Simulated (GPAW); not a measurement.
# H2 in line between two Rh chains: current against bias, fitted and tested on a withheld row

System: H2 in line between two Rh chains, 14 Rh and 2 H in the cell. Cell as run: a = 9.000, b = 9.000, c = 33.556 Å, angles 90.0, 90.0, 90.0°, 16 atoms. From the study “The basis that the transmission of H2 in line between two Rh chains needs”.

Method: GPAW LCAO, PAW setups; Landauer transmission from Green's functions with principal layers (ASE), zero bias; GPAW LCAO, PAW setups; Landauer transmission from Green's functions with principal layers (ASE), zero bias (GPAW 26.7.0). Settings shared by all rows: DZP basis, PBE, grid spacing 0.2 Å, smearing width 0.1 eV, energies (-3, 3, 0.075) eV, broadening 0.0001 eV, 1×1×3 SCF mesh, 10 k-points along the leads, period 11.5 Å, temperature 200 K. The geometry was built from estimated bond lengths and not relaxed, so the numbers describe this model structure. The run had no spin polarisation, so a magnetic state, which chains and small molecules with open shells often have, wasn't tested. The currents use the zero-bias T(E) throughout, which holds only while the bias is small against the distance to the nearest feature.

Current through one cell, from the zero-bias transmission. not self-consistent under bias; the bias window is split evenly.

Computed values, one withheld:

```csv
bias (V),current (μA)
0.1,10.9
0.2,21.8
0.5,?
1,103.9
1.5,148.3
2,185.4
```

What current should the row at bias = 0.5 V hold? Fit a suitable law to the other rows.

**Law.** With a transmission fixed at zero bias and a window split evenly, the current is odd in the bias: the first term is the conductance and the next ones follow the change of the transmission across the window. In symbols, I = c1 V + c3 V³ + c5 V⁵, with current in μA.

**Fit.** Least squares on 5 rows gives c1 = 108.528, c3 = -4.7533 and c5 = 0.19926.

```csv
bias (V),computed,fit,computed − fit
0.1,10.9,10.85,0.05
0.2,21.8,21.67,0.13
1,103.9,103.97,-0.07
1.5,148.3,148.26,0.04
2,185.4,185.41,-0.01
```

In this fit the linear term is a conductance of 1.4 G₀ (G₀ = 77.48 μS).

**Prediction.** At bias = 0.5 V the law predicts 53.68 μA. The computed value is 54.1 μA, 0.42 above the prediction (0.8 % of it). The row lies between fitted rows, so this is an interpolation. The miss is 5.8 times the rms residual of the fit, 0.07.

Run time: 5.5 min on 1 thread of Arm Neoverse N1, shared host (GPAW, transmission, PBE, LCAO, HRh7, 16 atoms, k-mesh 1×1×3, basis dzp, transverse mesh 1×1).

[Logs are printed without paths, hosts, clocks, repeated set-up lines and the standing remarks that a program may print on its own settings, such as how far it seeks lower states.]

[Hosts, paths, dates, database ids (printed as entryN), source tags and the programs' standing remarks are cut or masked in the printed files.]
